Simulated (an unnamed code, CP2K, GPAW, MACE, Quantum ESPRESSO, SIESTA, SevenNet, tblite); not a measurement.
## Quantum ESPRESSO runs on coherent Mg-rich inclusion in Li2O (96 atoms)

Wanted: Quantum ESPRESSO inputs and outputs for coherent Mg-rich inclusion in Li2O (96 atoms), checked against a plane-wave reference.

Program: Quantum ESPRESSO 7.5. Level of theory: the method is named at each step. Results are calculated unless marked as measured.

### Step 1. The structure

The cell holds 96 atoms: 32 O, 56 Li and 8 Mg. Its edges and angles: a = 9.220 Å, b = 9.220 Å, c = 9.220 Å, α = 90.0°, β = 90.0°, γ = 90.0°. It derives from Li2O (fluorite-type), repeated 2×2×2. Antifluorite-type Li2O (a = 4.61 Å), 2 x 2 x 2 conventional cells, Li replaced by Mg within 3.22 Å of the centre; not relaxed, displaced by a Gaussian of 0.02 Å. Then every atom was moved at random, 0.03 Å r.m.s. a Cartesian component. Nearest the centre at fractional (0.515, 0.517, 0.522): O85 at 0.33 Å, Mg86 at 1.65 Å, Mg42 at 1.87 Å, Mg69 at 1.88 Å, Mg84 at 1.97 Å, Mg23 at 2.08 Å, Mg53 at 2.15 Å, Mg32 at 2.16 Å.

The yardstick, on the same geometry:

| Quantity | Value |
| --- | --- |
| method | Kohn-Sham DFT, PBE, PAW, plane waves (unnamed code); cutoff 420 eV, Γ point, fermi-dirac smearing of 0.05 eV; PAW set soft_2 |
| r.m.s. force component | 0.7373 eV/Å |
| longest force | 3.914 eV/Å |
| pressure | 12.73 GPa |
| spacing of highest filled and lowest empty level | 0.3229 eV |
| SCF cycles | 9 |
| time | 11 s on 4 threads of Arm Neoverse V1, shared host |
| CPU time | 40 s |

### Step 2. PBE, sssp-1.3.0-efficiency, 60/480 Ry

Method: Kohn-Sham DFT, PBE, SSSP efficiency 1.3.0 pseudopotentials, plane waves.

pw.in

```
&control
  calculation = 'scf'
  pseudo_dir = './pseudo'
  outdir = './tmp'
  disk_io = 'none'
  tprnfor = .true.
  tstress = .true.
/
&system
  ibrav = 0
  nat = 96
  ntyp = 3
  ecutwfc = 60
  ecutrho = 480
  nosym = .true.
  occupations = 'smearing'
  smearing = 'fd'
  degauss = 0.003675
/
&electrons
  conv_thr = 4.8e-07
  electron_maxstep = 100
  mixing_beta = 0.2
  mixing_mode = 'local-TF'
  diagonalization = 'david'
/
ATOMIC_SPECIES
O 15.999 O.upf
Li 6.940 Li.upf
Mg 24.305 Mg.upf
CELL_PARAMETERS angstrom
9.22000 0.00000 0.00000
0.00000 9.22000 0.00000
0.00000 0.00000 9.22000
ATOMIC_POSITIONS crystal
O 0.99982 0.00455 0.00121
Li 0.11906 0.12840 0.12336
Mg 0.38053 0.37248 0.37750
O 0.00307 0.24950 0.25231
Li 0.12459 0.38744 0.37819
Li 0.37042 0.12392 0.12271
O 0.24622 0.00164 0.24848
Li 0.37921 0.12841 0.37374
Li 0.12915 0.38001 0.12714
O 0.24639 0.24949 0.00594
Li 0.37278 0.37658 0.11651
Li 0.13287 0.12764 0.37055
O 0.00003 0.98945 0.50722
Li 0.12654 0.12511 0.62652
Li 0.37234 0.37731 0.86561
O 0.99936 0.24511 0.75312
Li 0.12524 0.36899 0.87634
Li 0.37227 0.12326 0.62290
O 0.24846 0.99542 0.75233
Li 0.37825 0.11928 0.87214
Li 0.12749 0.38202 0.62478
O 0.25888 0.24786 0.49369
Mg 0.37126 0.37915 0.62919
Li 0.12653 0.13390 0.87663
O 0.00014 0.49620 0.00270
Li 0.11794 0.62993 0.12791
Li 0.37111 0.87947 0.37997
O 0.99419 0.74930 0.24528
Li 0.12016 0.88113 0.37417
Li 0.36678 0.62286 0.12230
O 0.25449 0.49145 0.25508
Mg 0.37625 0.63068 0.37121
Li 0.12570 0.87235 0.11745
O 0.25443 0.75085 0.99985
Li 0.37326 0.87288 0.13369
Li 0.12642 0.62174 0.37274
O 0.99643 0.50659 0.50099
Li 0.12425 0.62600 0.62447
Li 0.37423 0.87571 0.87110
O 0.00620 0.74558 0.75090
Li 0.12317 0.87102 0.87461
Mg 0.37384 0.62250 0.62336
O 0.24586 0.49749 0.75129
Li 0.37061 0.62456 0.87754
Li 0.12514 0.87020 0.62514
O 0.24928 0.75649 0.49817
Li 0.38307 0.87594 0.62064
Li 0.12151 0.63023 0.87713
O 0.49285 0.00008 0.99402
Li 0.62697 0.11893 0.12775
Li 0.87118 0.37993 0.37372
O 0.50799 0.24758 0.24732
Mg 0.62283 0.37328 0.37288
Li 0.87133 0.12314 0.12178
O 0.74779 0.00194 0.24740
Li 0.87797 0.12528 0.37123
[... 36 atom lines left out ...]
Li 0.62107 0.86399 0.62827
O 0.75593 0.75167 0.50479
Li 0.87323 0.87955 0.62011
Li 0.62118 0.62680 0.87906
K_POINTS gamma
```

Run with:

```
OMP_NUM_THREADS=1 mpirun -np 4 pw.x -in pw.in > output.txt
```

The log of the run:

```text
Program PWSCF
     gamma-point specific algorithms are used
     one sub-group per band group will be used
     scalapack distributed-memory algorithm (size of sub-group:  2*  2 procs)
     Parallelization info
     sticks:   dense  smooth     PW     G-vecs:    dense   smooth      PW
     Min        2896    1444    363               234856    83018   10437
     Max        2897    1448    366               234857    83020   10440
     Sum       11585    5785   1457               939425   332077   41755
     bravais-lattice index     =            0
     lattice parameter (alat)  =      17.4233  a.u.
     unit-cell volume          =    5289.1924 (a.u.)^3
     number of atoms/cell      =           96
     number of atomic types    =            3
     number of electrons       =       376.00
     number of Kohn-Sham states=          226
     kinetic-energy cutoff     =      60.0000  Ry
     charge density cutoff     =     480.0000  Ry
     scf convergence threshold =      4.8E-07
     mixing beta               =       0.2000
     number of iterations used =            8  local-TF  mixing
     Exchange-correlation= SLA  PW   PBX  PBC
                           (   1   4   3   4   0   0   0)
     crystal axes: (cart. coord. in units of alat)
               a(1) = (   1.000000   0.000000   0.000000 )
               a(2) = (   0.000000   1.000000   0.000000 )
               a(3) = (   0.000000   0.000000   1.000000 )
     reciprocal axes: (cart. coord. in units 2 pi/alat)
               b(1) = (  1.000000  0.000000  0.000000 )
               b(2) = (  0.000000  1.000000  0.000000 )
               b(3) = (  0.000000  0.000000  1.000000 )
     PseudoPot. # 1 for O :
     Pseudo is Projector augmented-wave + core cor, Zval =  6.0
     PseudoPot. # 2 for Li:
     Pseudo is Ultrasoft, Zval =  3.0
     PseudoPot. # 3 for Mg:
     Pseudo is Projector augmented-wave + core cor, Zval =  2.0
     atomic species   valence    mass     pseudopotential
     O                 6.00    15.99900     O ( 1.00)
     Li                3.00     6.94000     Li( 1.00)
     Mg                2.00    24.30500     Mg( 1.00)
     No symmetry found
   Cartesian axes
     number of k points=     1  Fermi-Dirac smearing, width (Ry)=  0.0037
                       cart. coord. in units 2pi/alat
        k(    1) = (   0.0000000   0.0000000   0.0000000), wk =   2.0000000
     Dense  grid:   469713 G-vectors     FFT dimensions: ( 125, 125, 125)
     Smooth grid:   166039 G-vectors     FFT dimensions: (  90,  90,  90)
     Initial potential from superposition of free atoms
     starting charge     350.7510, renormalised to     376.0000
     Starting wfcs are  440 randomized atomic wfcs
     Self-consistent Calculation
     iteration #  1     ecut=    60.00 Ry     beta= 0.20
     total energy              =   -2421.75230650 Ry
     estimated scf accuracy    <      16.01401698 Ry
     iteration #  2     ecut=    60.00 Ry     beta= 0.20
     total energy              =   -2417.23129852 Ry
     estimated scf accuracy    <      13.50587067 Ry
     iteration #  3     ecut=    60.00 Ry     beta= 0.20
     total energy              =   -2419.04098529 Ry
     estimated scf accuracy    <       1.15002379 Ry
     iteration #  4     ecut=    60.00 Ry     beta= 0.20
     total energy              =   -2419.06996463 Ry
     estimated scf accuracy    <       0.69466379 Ry
     iteration #  5     ecut=    60.00 Ry     beta= 0.20
     total energy              =   -2419.04712095 Ry
     estimated scf accuracy    <       0.54210370 Ry
     iteration #  6     ecut=    60.00 Ry     beta= 0.20
     total energy              =   -2419.07204185 Ry
     estimated scf accuracy    <       0.14262703 Ry
[...]
c_bands:  2 eigenvalues not converged
[...]
c_bands:  3 eigenvalues not converged
[...]
total energy              =   -2419.05765376 Ry
[...]
iteration # 17     ecut=    60.00 Ry     beta= 0.20
     total energy              =   -2419.05765458 Ry
     estimated scf accuracy    <       0.00000111 Ry
     iteration # 18     ecut=    60.00 Ry     beta= 0.20
     total energy              =   -2419.05765446 Ry
     estimated scf accuracy    <       0.00000052 Ry
     iteration # 19     ecut=    60.00 Ry     beta= 0.20
     End of self-consistent calculation
          k = 0.0000 0.0000 0.0000 ( 20878 PWs)   bands (ev):
   -39.7241 -39.6634 -39.5547 -39.5497 -39.5330 -39.5243 -39.5111 -39.4744
   -39.4518 -39.4372 -39.4290 -39.3974 -39.3888 -39.3813 -39.3770 -39.3747
   -39.3535 -39.3441 -39.3046 -39.3028 -39.2956 -39.2609 -39.2474 -39.2312
   -39.2096 -39.2004 -39.1820 -39.1731 -39.1656 -39.1608 -39.1523 -39.1320
   -39.1159 -39.0948 -39.0920 -39.0851 -39.0794 -39.0657 -39.0359 -39.0286
   -39.0078 -38.9907 -38.9705 -38.9673 -38.9095 -38.9026 -38.8673 -38.8567
[...]
10.5081  10.5873  10.6747  10.7611  10.7802  10.8353  11.0700  11.2035
    11.2208  11.3502  11.3740  11.4835  11.6943  11.8076  11.9242  11.9836
    12.0915  12.5365  12.5445  12.5718  12.7866  12.8702  12.9778  13.2054
    13.2473  13.2720
     the Fermi energy is     8.0265 ev
!    total energy              =   -2419.05765438 Ry
     estimated scf accuracy    <       0.00000028 Ry
     smearing contrib. (-TS)   =      -0.00293826 Ry
     internal energy E=F+TS    =   -2419.05471612 Ry
     The total energy is F=E-TS. E is the sum of the following terms:
     one-electron contribution =    -740.28019000 Ry
     hartree contribution      =     480.02179506 Ry
     xc contribution           =    -451.93423329 Ry
     ewald contribution        =   -1151.64347538 Ry
     one-center paw contrib.   =    -555.21861253 Ry
     convergence has been achieved in  19 iterations
     Forces acting on atoms (cartesian axes, Ry/au):
     atom    1 type  1   force =    -0.00774123   -0.01347900   -0.00698087
     atom    2 type  2   force =     0.00611804   -0.00323140    0.00522799
     atom    3 type  3   force =    -0.10238176   -0.06158049   -0.09431929
     atom    4 type  1   force =    -0.01335948    0.01536480    0.00573654
     atom    5 type  2   force =    -0.02648222   -0.02156340    0.00385998
     atom    6 type  2   force =    -0.00611385   -0.00404281   -0.00568980
[...]
atom   94 type  1   force =    -0.01549648    0.00245057   -0.01958905
     atom   95 type  2   force =     0.00592235   -0.00689577    0.01542579
     atom   96 type  2   force =     0.00330361   -0.00351937    0.02088391
     Total force =     0.491416     Total SCF correction =     0.001167
     Computing stress (Cartesian axis) and pressure
          total   stress  (Ry/bohr**3)                   (kbar)     P=      125.42
   0.00087283   0.00000062  -0.00000573          128.40        0.09       -0.84
   0.00000062   0.00084670   0.00000357            0.09      124.55        0.53
  -0.00000573   0.00000357   0.00083822           -0.84        0.53      123.31
     Message from routine punch:
     Nothing written, as per user request (disk_io='none')
```

Banners, paths, timers and routine set-up lines are dropped from the logs unmarked, and long logs keep their key lines alone; longer cuts are marked.

Numbers from this run, and their distance from the reference:

```
r.m.s. force component                  : 0.7445 eV/Å
r.m.s. difference of force components   : 10.19 meV/Å
longest difference of force vectors     : 52.52 meV/Å
force difference over r.m.s. force      : 1.382 %
slope of forces against the reference's : 1.01
correlation of force components         : 1
pressure                                : 12.54 GPa
pressure difference                     : -0.1843 GPa
```

Length of the force difference by element (eV/Å):

```
element  atoms    mean    most
     Li     56  0.0028  0.0067
     Mg      8   0.041   0.045
      O     32   0.015   0.052
```

A closer look about Mg86, which bears the longest force: 11 atoms, nearest first, numbered in the order of the input, with positions taken from that point.

```
atom      x      y      z  distance (Å)  bonds     Fx     Fy  Fz (eV/Å)
Mg86   0.00   0.00   0.00          0.00      4   2.68   1.81       2.27
 O85  -1.07  -1.18  -1.17          1.97      8   0.25  -0.33      -0.07
 O88  -1.16   1.15   1.15          2.00      8   0.62   0.39       1.03
 O91   1.20  -1.18   1.09          2.01      8   1.06   0.58       1.22
 O94   1.29   1.15  -1.07          2.03      8  -0.40   0.06      -0.50
Li93   0.04   2.19   0.07          2.19      4   0.27   1.49      -0.16
Mg42  -2.24  -0.04   0.02          2.24      4  -2.71   2.36       1.63
Mg69   0.05  -2.29   0.06          2.29      4   1.70  -2.71       1.55
Mg84   0.06  -0.02  -2.30          2.30      4   2.53   2.26      -1.42
Li90   2.37   0.04   0.01          2.37      4   0.86  -0.31       0.35
Li96   0.05   0.00   2.38          2.38      4   0.08  -0.09       0.54
```

Forces lie 1.4 % from the reference's.

The difference per atom is largest on Mg (0.041 eV/Å on average, against 0.015 on O).

### Step 3. PBE, sssp-1.3.0-efficiency, 30/240 Ry

Method: Kohn-Sham DFT, PBE, SSSP efficiency 1.3.0 pseudopotentials, plane waves.

Changes to pw.in since step 2:

```diff
@@ -12,4 +12,4 @@
   ntyp = 3
-  ecutwfc = 60
-  ecutrho = 480
+  ecutwfc = 30
+  ecutrho = 240
   nosym = .true.
```

Run with:

```
OMP_NUM_THREADS=1 mpirun -np 2 pw.x -in pw.in > output.txt
```

The log of the run:

```text
[banner, memory and clock lines left out]
Program PWSCF
     gamma-point specific algorithms are used
     bravais-lattice index     =            0
     lattice parameter (alat)  =      17.4233  a.u.
     unit-cell volume          =    5289.1924 (a.u.)^3
[... lines left out ...]
     total energy              =   -2417.09107379 Ry
[... lines left out ...]
     c_bands:  2 eigenvalues not converged
[... lines left out ...]
     c_bands:  2 eigenvalues not converged
[... lines left out ...]
     c_bands:  1 eigenvalues not converged
[... lines left out ...]
     total energy              =   -2417.11349874 Ry
[... lines left out ...]
     total energy              =   -2417.11349894 Ry
[... lines left out ...]
     the Fermi energy is     8.0292 ev
!    total energy              =   -2417.11349889 Ry
[... lines left out ...]
     smearing contrib. (-TS)   =      -0.00272548 Ry
     internal energy E=F+TS    =   -2417.11077341 Ry
     The total energy is F=E-TS. E is the sum of the following terms:
     one-electron contribution =    -736.68606975 Ry
     hartree contribution      =     478.23679096 Ry
     xc contribution           =    -451.57756152 Ry
     ewald contribution        =   -1151.64347538 Ry
     one-center paw contrib.   =    -555.44045773 Ry
     convergence has been achieved in  20 iterations
     Forces acting on atoms (cartesian axes, Ry/au):
     atom    1 type  1   force =    -0.00814743   -0.01455513   -0.00747297
     atom    2 type  2   force =     0.00616254   -0.00331766    0.00531684
     atom    3 type  3   force =    -0.10275506   -0.06184745   -0.09435518
[...]
atom   95 type  2   force =     0.00606893   -0.00714295    0.01589415
     atom   96 type  2   force =     0.00354972   -0.00334966    0.02070878
     Total force =     0.495326     Total SCF correction =     0.000905
     Computing stress (Cartesian axis) and pressure
          total   stress  (Ry/bohr**3)                   (kbar)     P=     -160.33
  -0.00106980   0.00000115  -0.00000588         -157.37        0.17       -0.87
   0.00000115  -0.00109544   0.00000398            0.17     -161.14        0.58
  -0.00000588   0.00000398  -0.00110444           -0.87        0.58     -162.47
     Message from routine punch:
     Nothing written, as per user request (disk_io='none')
```

Compared with the plane-wave run:

* r.m.s. force component: 0.7504 eV/Å
* r.m.s. difference of force components: 19.11 meV/Å
* longest difference of force vectors: 93.19 meV/Å
* force difference over r.m.s. force: 2.592 %
* slope of forces against the reference's: 1.018
* correlation of force components: 0.9998
* pressure: -16.03 GPa
* pressure difference: -28.76 GPa
* energy less the same-level run's: 275.5 meV/atom
* r.m.s. force difference from the same-level run: 13.7 meV/Å

This is a coarse setting, run to see what it loses.

Against the first run (1.4 %), the force difference from the reference is 2.6 %: the cutoff matters here.

(Part 1 of 2 ends here.)

[Also dropped from logs without a mark: logging warnings of Python, and SIESTA's first energy breakdown and zero terms.]

[Logs are printed without paths, hosts, clocks, repeated set-up lines and the standing remarks that a program may print on its own settings, such as how far it seeks lower states.]

[Hosts, paths, dates, database ids (printed as entryN), source tags and the programs' standing remarks are cut or masked in the printed files.]
